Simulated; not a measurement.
# Simulated STM of Al(533), part 3 of 3

Wanted: filled- and empty-state images of Al(533).

Plane-wave DFT, LDA, built-in PAW (the session's first sound run).

So far, work function, upper face (eV): step 2 (relaxation) 4.29; step 3 (band densities for the images) 4.30.

## 4. Another functional: hamiltonian.xc = "r2scan"

This step: plane-wave DFT, r2SCAN, built-in PAW; Tersoff-Hamann images, but for the change named below.

The geometry is kept and the functional is r2SCAN; other changes against the main runs: but for the change named below files and cutoff 420 → 500.

Contents of input.yaml:

```yaml
crystal:
  lattice:
    - [2.86378246, 0.0, 0.0]
    - [-1.43189123, 9.38953873, 0.0]
    - [0.0, 0.0, 23.1761920985]
  atoms:
    - { symbol: Al, position: [0.11627907, 0.23255814, 0.366755676] }
    - { symbol: Al, position: [0.488372095, 0.97674419, 0.3934045408] }
    - { symbol: Al, position: [0.860465115, 0.72093023, 0.4200534056] }
    - { symbol: Al, position: [0.2337076117, 0.4647813112, 0.4424596386] }
    - { symbol: Al, position: [0.6042388657, 0.206977361, 0.4716893055] }
    - { symbol: Al, position: [0.9734047742, 0.9493009231, 0.4972988777] }
    - { symbol: Al, position: [0.3417160921, 0.6901436728, 0.5230043384] }
    - { symbol: Al, position: [0.7122996146, 0.4324077515, 0.5529907392] }
    - { symbol: Al, position: [0.0858545325, 0.1759870002, 0.5759902959] }
    - { symbol: Al, position: [0.456567257, 0.9187375988, 0.6008962362] }
    - { symbol: Al, position: [0.8310872838, 0.6690355641, 0.626989818] }
kpoints:
  mp_grid: { grid: [22, 8, 1] }
hamiltonian:
  xc: r2scan
scf:
  occupations: { method: fermi_dirac, width: 0.05 }
  convergence: { dr2_threshold: 1.0e-09 }
  n_extra_bands: 23
efield:
  axis: 3
  dipole_correction: true
  ramp_position: 0.97
  ramp_width: 0.06
output:
  band_densities: [{ e_range: [-0.5, 0] }, { e_range: [0, 0.5] }]
  write_potential: true
  write_density: true
  volumetric_format: npy
```

Run with:

```sh
$ dft run input.yaml --threads 2 --pin off --max-ram 3072MiB --backend cpu --events-out ev --progress --plain --runs-dir out
```

Numbers of over 12 decimals in the logs are rounded to 6 here.

The log of the run:

```text
[...]
Crystal: 11 atoms, lattice volume = 623.198 Å³
Basis set: ecut = 500 eV, 15859 PW (Γ), exchange–correlation on 96×288×720 points (64 copies of the dense FFT grid, shifted against one another)
Bands: 40, of which v1, the nominal top of the filled ones, is band 17 counted from 1 (16 counted from 0)
Symmetry: 1 space group operations
[...]
k-points: 90 of 176 (time reversal used)
[...]
SCF iter   1: F=—  HF=-5940.994417 eV  |F-HF|=—  |Δ(HF+E_count)|=         —  Δρ=2.03e-3  dr2=5.46e-2  dr2_τ=3.72e-2  ethr=1.77e-3  p=-0.001 e·Å  D=-1.63e-4 V/Å  ΔV_dip=0.00 eV  dr2_dipole=5.67e-6  V_vac-E_F(+/−)=4.06/4.06 eV  ⟨swp⟩=8.3  Hψ=21702  notcnv=0  defer=732
[...]
SCF iter  10: F=-5941.057748 eV  HF=-5941.057748 eV  |F-HF|=5.09e-10  |Δ(HF+E_count)|=  1.07e-10  Δρ=6.99e-8  dr2=4.95e-10  dr2_τ=3.00e-13  ethr=1.00e-12  p=-0.000 e·Å  D=-8.58e-5 V/Å  ΔV_dip=0.00 eV  dr2_dipole=3.87e-11  V_vac-E_F(+/−)=4.21/4.20 eV  ⟨swp⟩=3.8  Hψ=10238  notcnv=0
SCF 1 converged in 10 iterations: F = -5941.057748 eV  dr2 = 4.95e-10
[...]
WARN: The input density's exchange-correlation potential varies sharply where the density is thin. Do not read a vacuum level from v_tot or v_xc, or from such a field of the output density. On a cell that repeats whose density bears no net charge and no dipole along the vacuum's axis use v_es (v_loc + v_h of the components); under efield.dipole_correction with no amplitude use v_es + v_field, which holds any external [...]
SCF converged after 10 iterations
an eigenvalue changed by more than its tolerance at an iteration that met the thresholds in force, so the SCF went on 2 times, its first undamped step at iteration 9: the last check found none over its tolerance
Free energy (F): -5941.057748 eV
[...]
Internal energy: -5941.027207 eV  (E = F + TS)
E sigma→0 (E₀):  -5941.042477 eV
Entropy (-TS):   -0.030542 eV (-2.777 meV/atom)
Fermi energy:    -0.612061 eV
Dipole field:    D = -0.000081 V/Å  (p = -0.000279 e·Å, saw-weighted, corrected)
Work function:   Φ+ = 4.2052 eV   Φ− = 4.2033 eV
[...]
--- Band table (eV; the first three rows and the last of 90) ---
  k-point 0: bands = [... 13 lower, -2.5447, -2.1775, -1.8951, 0.1891, 0.2772, 0.5219, 1.1252, 1.5592, ... 19 higher]
  k-point 1: bands = [... 13 lower, -2.7625, -1.8576, -1.6134, -0.3770, 0.4492, 0.7617, 1.2105, 1.6409, ... 19 higher]
  k-point 2: bands = [... 13 lower, -2.7912, -1.7711, -0.9400, -0.7973, 0.3784, 0.9086, 1.1254, 1.6544, ... 19 higher]
  k-point 89: bands = [... 13 lower, -2.1270, -1.5254, -1.4217, -1.1562, -1.1255, 0.1393, 0.3616, 0.4965, ... 19 higher]
--- Band densities, each state counted as filled ---
  window                                       electrons  max residual (eV)  cut levels
  e_range: [-0.5, 0]                            2.272727             1.0e-6           0
  e_range: [0, 0.5]                             2.363636             3.5e-6           0
```

Elapsed: 12 min, on 2 threads of Arm Neoverse N1, shared host; peak memory 2.8 GiB.

Numbers from this step:

```yaml
energy_at_zero_smearing: -5941.0425 eV
work_function_upper_face: 4.205 eV
dipole_along_the_normal: -2.79e-4 e·Å
decay_constant_at_minus_0p5_v: 1.222 Å⁻¹
decay_constant_at_plus_0p5_v: 1.219 Å⁻¹
```

Tip height over the top atom over a1 and a2. Constant current at the density 6.470e-05 e/Å^3, sample bias -0.5 V.

Ten even steps from '0' (1.90 Å) to '9' (3.50 Å):
```
344444444444444444444433
444444444444444444444444
555554444444444444555555
666666555555555666666666
777777777777777777777777
888888888888888888888888
999999999999999999999999
999999999999999999999999
999999999999999999999999
999999999999999999999999
888888888888888899999988
777777777777777888888877
666666666666666666666666
444444444444444444444444
222222222222222222222222
000000000000000000000000
000000000000000000000000
000000000000000000000000
111111100000000000000001
111111111111111111111111
111111122222222222222111
222222222223333322222222
333333333333333333333333
333333444444444444333333
```
Columns: a1 from 0 to 0.958; rows upwards: a2 from 0 to 0.958.

Tip height over the top atom over a1 and a2. Constant current at the density 6.376e-05 e/Å^3, sample bias +0.5 V.

Ten even steps from '_' (1.94 Å) to '@' (3.48 Å):
```
================================================
====++++++++++++++++++++++++++++++++++++========
++++++++++++++++++++++++++++++++++++++++++++++++
************************************************
%%####################################%%%%%%%%%%
%%%%%%%%%%%%%%%%%%%%%%%%%%%%%%%%%%%%%%@@@@@@@@@@
@@@@@@@@@@@@@@@@@@@@@@@@@@@@@@@@@@@@@@@@@@@@@@@@
@@@@@@@@@@@@@@@@@@@@@@@@@@@@@@@@@@@@@@@@@@@@@@@@
@@@@@@@@@@@@@@@@@@@@@@@@@@@@@@@@@@@@@@@@@@@@@@@@
@@@@@@@@@@@@@@@@@@@@@@@@@@@@@@@@@@@@@@@@@@@@@@@@
%%%%%%%%%%%%%%%%%%%%%%%%%%%%%%%%%%%%%%%%%%%%%%%%
################################################
******++++++++++++******************************
========----====================================
::::::::....::::::::::::::::::::::::::::::::::::
________________________________________________
________________________________________________
________________________________________________
..............________________________________..
................................................
..............::::::::::::::::::::::::::::......
::::::::::::::::::::------------::::::::::::::::
------------------------------------------------
--------==================================------
```
Columns: a1 from 0 to 0.958; rows upwards: a2 from 0 to 0.958.

The work function comes to 4.21 eV, -0.09 eV from the first level.

## 5. Another functional: hamiltonian.xc = "rpbe"

This step: plane-wave DFT, RPBE, built-in PAW; Tersoff-Hamann images, but for the change named below.

The geometry is kept and the functional is RPBE; other changes against the main runs: but for the change named below files.

input.yaml: that of step 4 with these lines changed.

```diff
@@ -20,3 +20,3 @@
 hamiltonian:
-  xc: r2scan
+  xc: rpbe
 scf:
```

The log of the run:

```text
[...]
Crystal: 11 atoms, lattice volume = 623.198 Å³
Basis set: ecut = 420 eV, 12159 PW (Γ)
Bands: 40, of which v1, the nominal top of the filled ones, is band 17 counted from 1 (16 counted from 0)
Symmetry: 1 space group operations
[...]
k-points: 90 of 176 (time reversal used)
[...]
SCF iter   1: F=—  HF=-5942.137639 eV  |F-HF|=—  |Δ(HF+E_count)|=         —  Δρ=1.43e-3  dr2=3.87e-2  ethr=1.77e-3  p=-0.001 e·Å  D=-1.63e-4 V/Å  ΔV_dip=0.00 eV  dr2_dipole=1.46e-6  V_vac-E_F(+/−)=3.99/3.99 eV  ⟨swp⟩=8.4  Hψ=21330  notcnv=0  defer=740
[...]
SCF iter   8: F=-5942.128998 eV  HF=-5942.128998 eV  |F-HF|=1.35e-10  |Δ(HF+E_count)|=   3.42e-9  Δρ=9.64e-8  dr2=1.36e-10  ethr=3.03e-12  p=-0.000 e·Å  D=-9.96e-5 V/Å  ΔV_dip=0.00 eV  dr2_dipole=1.05e-12  V_vac-E_F(+/−)=4.08/4.08 eV  ⟨swp⟩=23.0  Hψ=26602  notcnv=0
SCF 1 converged in 8 iterations: F = -5942.128998 eV  dr2 = 1.36e-10
[...]
SCF converged after 8 iterations
Free energy (F): -5942.128998 eV
[...]
Internal energy: -5942.096905 eV  (E = F + TS)
E sigma→0 (E₀):  -5942.112952 eV
Entropy (-TS):   -0.032094 eV (-2.918 meV/atom)
Fermi energy:    -0.502606 eV
Dipole field:    D = -0.000099 V/Å  (p = -0.000340 e·Å, saw-weighted, corrected)
Work function:   Φ+ = 4.0783 eV   Φ− = 4.0761 eV
[...]
--- Band table (eV; the first three rows and the last of 90) ---
  k-point 0: bands = [... 13 lower, -2.2716, -2.0632, -1.6801, 0.2796, 0.3204, 0.5625, 1.1396, 1.5395, ... 19 higher]
  k-point 1: bands = [... 13 lower, -2.4865, -1.6749, -1.4597, -0.2619, 0.4905, 0.7757, 1.2359, 1.6148, ... 19 higher]
  k-point 2: bands = [... 13 lower, -2.5385, -1.5690, -0.7988, -0.6896, 0.4218, 0.9174, 1.1348, 1.6371, ... 19 higher]
  k-point 89: bands = [... 13 lower, -1.9285, -1.4001, -1.3157, -1.0648, -1.0098, 0.1981, 0.3981, 0.5179, ... 19 higher]
--- Band densities, each state counted as filled ---
  window                                       electrons  max residual (eV)  cut levels
  e_range: [-0.5, 0]                            2.454545             1.1e-5           0
  e_range: [0, 0.5]                             2.545455             2.3e-4           0
```

Wall time 4.1 min (2 threads); peak memory 2.5 GiB.

Numbers from this step:

| Property | Result |
| --- | --- |
| energy at zero smearing | -5942.1130 eV |
| work function, upper face | 4.078 eV |
| dipole along the normal | -3.40e-4 e·Å |
| decay constant at -0.5 V | 1.166 Å⁻¹ |
| decay constant at +0.5 V | 1.160 Å⁻¹ |

Tip height over the top atom over a1 and a2. Constant current at the density 7.803e-05 e/Å^3, sample bias -0.5 V.

Values in Å, 12 rows by 16 columns, each cell a mean:
```
2.53 2.54 2.55 2.57 2.59 2.61 2.62 2.63 2.63 2.62 2.61 2.60 2.57 2.56 2.54 2.53
2.72 2.72 2.72 2.72 2.71 2.71 2.71 2.71 2.71 2.72 2.72 2.72 2.72 2.72 2.72 2.72
3.13 3.12 3.10 3.09 3.07 3.06 3.06 3.06 3.07 3.08 3.10 3.11 3.13 3.13 3.14 3.14
3.43 3.42 3.40 3.39 3.38 3.37 3.37 3.38 3.39 3.40 3.41 3.43 3.44 3.44 3.44 3.44
3.49 3.48 3.47 3.46 3.45 3.45 3.45 3.46 3.47 3.48 3.49 3.50 3.51 3.51 3.50 3.50
3.32 3.31 3.30 3.29 3.29 3.29 3.29 3.30 3.32 3.33 3.33 3.34 3.34 3.34 3.34 3.33
2.84 2.83 2.82 2.81 2.81 2.82 2.83 2.84 2.86 2.87 2.88 2.89 2.89 2.88 2.87 2.86
2.18 2.17 2.16 2.16 2.16 2.17 2.17 2.18 2.19 2.20 2.20 2.21 2.21 2.20 2.20 2.19
1.99 1.99 1.99 1.99 1.98 1.97 1.95 1.94 1.92 1.91 1.91 1.92 1.93 1.94 1.96 1.97
2.09 2.10 2.09 2.09 2.08 2.08 2.07 2.06 2.05 2.05 2.05 2.05 2.06 2.07 2.08 2.09
2.26 2.25 2.26 2.27 2.28 2.29 2.30 2.31 2.31 2.31 2.31 2.30 2.29 2.28 2.27 2.26
2.45 2.45 2.46 2.48 2.51 2.52 2.54 2.55 2.55 2.55 2.54 2.53 2.50 2.48 2.47 2.45
```
Columns: a1 from 0 to 0.95; rows upwards: a2 from 0 to 0.984.

Tip height over the top atom over a1 and a2. Constant current at the density 7.413e-05 e/Å^3, sample bias +0.5 V.

Ten even steps from '0' (1.93 Å) to '9' (3.51 Å):
```
44444444444444444444
44444455555554444444
55555555555555555555
66666666666666666666
77777777777777777777
88888888888888888888
99999999999999999999
99999999999999999999
99999999999999999999
99988888899999999999
88877777888888888888
66666666666667777666
44444444444455555444
22222222222222222222
00000000000000000000
00000000000000000000
01110000000000000000
11111111000000001111
11111111111111111111
22222222222222222222
33333333333333333333
33344444444444444433
```
Columns: a1 from 0 to 0.95; rows upwards: a2 from 0 to 0.984.

The work function comes to 4.08 eV, -0.22 eV from the first level.

## 6. A changed input

This step: plane-wave DFT, LDA, built-in PAW; Tersoff-Hamann images.

A run with a changed input: it repeats the earlier run that gave the images with kpoints.mp_grid.grid from [22, 8, 1] to [5, 2, 1]; its output block differs too.

input.yaml: that of step 5 with these lines changed.

```diff
@@ -18,5 +18,5 @@
 kpoints:
-  mp_grid: { grid: [22, 8, 1] }
+  mp_grid: { grid: [5, 2, 1] }
 hamiltonian:
-  xc: rpbe
+  xc: lda
 scf:
```

The log of the run:

```text
[...]
Crystal: 11 atoms, lattice volume = 623.198 Å³
Basis set: ecut = 420 eV, 12159 PW (Γ)
Bands: 40, of which v1, the nominal top of the filled ones, is band 17 counted from 1 (16 counted from 0)
Symmetry: 1 space group operations
[...]
k-points: 6 of 10 (time reversal used)
[...]
SCF iter   1: F=—  HF=-5637.950649 eV  |F-HF|=—  |Δ(HF+E_count)|=         —  Δρ=2.37e-3  dr2=1.05e-1  ethr=1.77e-3  p=-0.001 e·Å  D=-1.63e-4 V/Å  ΔV_dip=0.00 eV  dr2_dipole=7.00e-8  V_vac-E_F(+/−)=4.21/4.21 eV  ⟨swp⟩=9.2  Hψ=1497  notcnv=0  defer=44
[...]
SCF iter  10: F=-5637.931065 eV  HF=-5637.931065 eV  |F-HF|=5.64e-11  |Δ(HF+E_count)|=  4.12e-10  Δρ=6.70e-8  dr2=1.31e-10  ethr=3.03e-12  p=-0.001 e·Å  D=-3.05e-4 V/Å  ΔV_dip=0.01 eV  dr2_dipole=3.07e-12  V_vac-E_F(+/−)=4.24/4.23 eV  ⟨swp⟩=20.8  Hψ=1544  notcnv=0
SCF 1 converged in 10 iterations: F = -5637.931065 eV  dr2 = 1.31e-10
[...]
SCF converged after 10 iterations
Free energy (F): -5637.931065 eV
[...]
Internal energy: -5637.885157 eV  (E = F + TS)
E sigma→0 (E₀):  -5637.908111 eV
Entropy (-TS):   -0.045908 eV (-4.173 meV/atom)
Fermi energy:    -0.680056 eV
Dipole field:    D = -0.000307 V/Å  (p = -0.001057 e·Å, saw-weighted, corrected)
Work function:   Φ+ = 4.2368 eV   Φ− = 4.2297 eV
[...]
--- Band table (eV; the first three rows and the last of 6) ---
  k-point 0: bands = [... 13 lower, -2.4714, -2.3616, -1.8880, 0.0391, 0.0750, 0.2984, 0.8876, 1.2803, ... 19 higher]
  k-point 1: bands = [... 13 lower, -2.1428, -1.2705, -1.1158, -1.0047, -0.0157, 0.6095, 0.6172, 1.1667, ... 19 higher]
  k-point 2: bands = [... 13 lower, -1.9945, -1.3393, -1.1398, -0.1154, 0.2206, 0.6244, 0.8420, 1.1675, ... 19 higher]
  k-point 5: bands = [... 13 lower, -2.1159, -1.5023, -1.2580, -0.8220, -0.6730, -0.3298, -0.0409, 0.2618, ... 19 higher]
--- Band densities, each state counted as filled ---
  window                                       electrons  max residual (eV)  cut levels
  e_range: [-0.5, 0]                            2.400000             6.2e-6           0
  e_range: [0, 0.5]                             2.800000             1.6e-5           0
```

Elapsed: 16 s, on 2 threads; peak memory 0.64 GiB.

```
                                    quantity   this run  earlier run  difference
              work function, upper face (eV)      4.237        4.295      -0.059
               dipole along the normal (e·Å)  -0.001057     -5.61e-4     -5.0e-4
              decay constant at -0.5 V (Å⁻¹)      1.243        1.203       0.040
corrugation at -0.5 V, setpoint from 3 Å (Å)      1.655        1.611       0.044
              decay constant at +0.5 V (Å⁻¹)      1.217        1.193       0.024
corrugation at +0.5 V, setpoint from 3 Å (Å)      1.700        1.537        0.16
```

What moves beyond 0.01 in its unit (for the dipole 0.5 % and 5e-5 e·Å, for corrugations under 0.1 Å a tenth of their size): corrugation at +0.5 V, setpoint from 3 Å (+0.163 Å), dipole along the normal (-0.000496 e·Å), work function, upper face (-0.0586 eV), corrugation at -0.5 V, setpoint from 3 Å (+0.044 Å) and decay constant at -0.5 V (+0.0398 Å⁻¹), among others.

The change shows in the results, which are not taken further.

## 7. A changed input

Another changed input: it repeats the earlier run that gave the images with basis.ecutwfc to 40.4 Ry and accuracy to low; its output block differs too.

input.yaml: that of step 6 with these lines changed.

```diff
@@ -18,3 +18,3 @@
 kpoints:
-  mp_grid: { grid: [5, 2, 1] }
+  mp_grid: { grid: [22, 8, 1] }
 hamiltonian:
@@ -35 +35,4 @@
   volumetric_format: npy
+basis:
+  ecutwfc: "40.4 Ry"
+accuracy: low
```

The log of the run:

```text
[...]
Crystal: 11 atoms, lattice volume = 623.198 Å³
Basis set: ecut = 549.670002 eV, 18339 PW (Γ)
Bands: 40, of which v1, the nominal top of the filled ones, is band 17 counted from 1 (16 counted from 0)
Symmetry: 1 space group operations
[...]
k-points: 90 of 176 (time reversal used)
[...]
SCF iter   1: F=—  HF=-5638.021826 eV  |F-HF|=—  |Δ(HF+E_count)|=         —  Δρ=2.12e-3  dr2=7.74e-2  ethr=1.77e-3  p=-0.001 e·Å  D=-1.63e-4 V/Å  ΔV_dip=0.00 eV  dr2_dipole=7.29e-6  V_vac-E_F(+/−)=4.29/4.29 eV  ⟨swp⟩=8.5  Hψ=21727  notcnv=0  defer=742
[...]
SCF iter   9: F=-5638.007190 eV  HF=-5638.007190 eV  |F-HF|=8.19e-12  |Δ(HF+E_count)|=  1.68e-10  Δρ=2.20e-8  dr2=3.22e-12  ethr=1.00e-12  p=-0.001 e·Å  D=-1.62e-4 V/Å  ΔV_dip=0.00 eV  dr2_dipole=1.20e-15  V_vac-E_F(+/−)=4.30/4.29 eV  ⟨swp⟩=1.6  Hψ=8499  notcnv=0
SCF 1 converged in 9 iterations: F = -5638.007190 eV  dr2 = 3.22e-12
[...]
SCF converged after 9 iterations
[...]
the last check of whether an eigenvalue changes by more than its tolerance under the output density was not made (no_room)
Free energy (F): -5638.007190 eV
[...]
Internal energy: -5637.975423 eV  (E = F + TS)
E sigma→0 (E₀):  -5637.991306 eV
Entropy (-TS):   -0.031767 eV (-2.888 meV/atom)
Fermi energy:    -0.742477 eV
Dipole field:    D = -0.000162 V/Å  (p = -0.000559 e·Å, saw-weighted, corrected)
Work function:   Φ+ = 4.2955 eV   Φ− = 4.2917 eV
[...]
--- Band table (eV; the first three rows and the last of 90) ---
  k-point 0: bands = [... 13 lower, -2.4722, -2.3682, -1.8957, 0.0412, 0.0796, 0.3094, 0.8801, 1.2824, ... 19 higher]
  k-point 1: bands = [... 13 lower, -2.6954, -1.9247, -1.6947, -0.4852, 0.2174, 0.5139, 1.0018, 1.3666, ... 19 higher]
  k-point 2: bands = [... 13 lower, -2.7499, -1.7876, -1.0362, -0.9292, 0.1465, 0.6439, 0.8898, 1.3997, ... 19 higher]
  k-point 89: bands = [... 13 lower, -2.1611, -1.6695, -1.5964, -1.3421, -1.2679, -0.0527, 0.1400, 0.2590, ... 19 higher]
--- Band densities, each state counted as filled ---
  window                                       electrons  max residual (eV)  cut levels
  e_range: [-0.5, 0]                            2.500000             1.4e-6           0
  e_range: [0, 0.5]                             2.659091             5.2e-5           0
```

The job ended after 6.2 min (2 threads; peak memory 2.7 GiB).

```
                                    quantity  this run  earlier run  difference
              work function, upper face (eV)     4.296        4.295      6.0e-5
               dipole along the normal (e·Å)  -5.59e-4     -5.61e-4      1.9e-6
              decay constant at -0.5 V (Å⁻¹)     1.203        1.203     -4.3e-4
corrugation at -0.5 V, setpoint from 3 Å (Å)     1.611        1.611      1.1e-4
              decay constant at +0.5 V (Å⁻¹)     1.193        1.193     -4.3e-4
corrugation at +0.5 V, setpoint from 3 Å (Å)     1.538        1.537      0.0010
```

Nothing in the table moves by 0.01 in its unit (for the dipole 0.5 % and 5e-5 e·Å). The run took 9 SCF cycles against 7.

The change did no harm here.

## 8. Outcome

| Item | Value |
| --- | --- |
| work function | 4.30 eV |
| filled states, sample bias -0.1 V, setpoint the mean density at 3 Å | corrugation 1.4 Å, highest over Al |
| filled states, sample bias -0.1 V, setpoint the mean density at 4.5 Å | corrugation 1.2 Å, highest over Al |
| filled states, sample bias -0.5 V, setpoint the mean density at 3 Å | corrugation 1.6 Å, highest over Al |
| filled states, sample bias -0.5 V, setpoint the mean density at 4.5 Å | corrugation 1.3 Å, highest over Al |
| filled states, sample bias -1 V, setpoint the mean density at 3 Å | corrugation 1.6 Å, highest over Al |
| filled states, sample bias -1 V, setpoint the mean density at 4.5 Å | corrugation 1.4 Å, highest over Al |
| empty states, sample bias +0.1 V, setpoint the mean density at 3 Å | corrugation 1.7 Å, highest over Al |
| empty states, sample bias +0.1 V, setpoint the mean density at 4.5 Å | corrugation 1.4 Å, highest over Al |
| empty states, sample bias +0.5 V, setpoint the mean density at 3 Å | corrugation 1.5 Å, highest over Al |
| empty states, sample bias +0.5 V, setpoint the mean density at 4.5 Å | corrugation 1.3 Å, highest over Al |
| empty states, sample bias +1 V, setpoint the mean density at 3 Å | corrugation 1.2 Å, highest over Al |
| empty states, sample bias +1 V, setpoint the mean density at 4.5 Å | corrugation 0.85 Å, highest over Al |

What this shows: The bright spots lie over Al in the filled states and over Al in the empty states, with corrugations from 0.85 to 1.7 Å. Between 3 and 5 Å the density falls as exp(−2κz) with κ from 1.04 to 1.24 Å⁻¹, so the current drops by a factor of 8.0 to 12 per ångström. On this stepped face the corrugation is mostly the profile of the step. Windows of 0.1 eV or less hold few states of the mesh, so their images are sensitive to sampling. The Tersoff-Hamann model takes an s-wave tip and leaves out forces between tip and sample. The in-plane cell was held at the value typed in, not relaxed.

[Logs are printed without paths, hosts, clocks, repeated set-up lines and the standing remarks that a program may print on its own settings, such as how far it seeks lower states.]

[Hosts, paths, dates, database ids (printed as entryN), source tags and the programs' standing remarks are cut or masked in the printed files.]
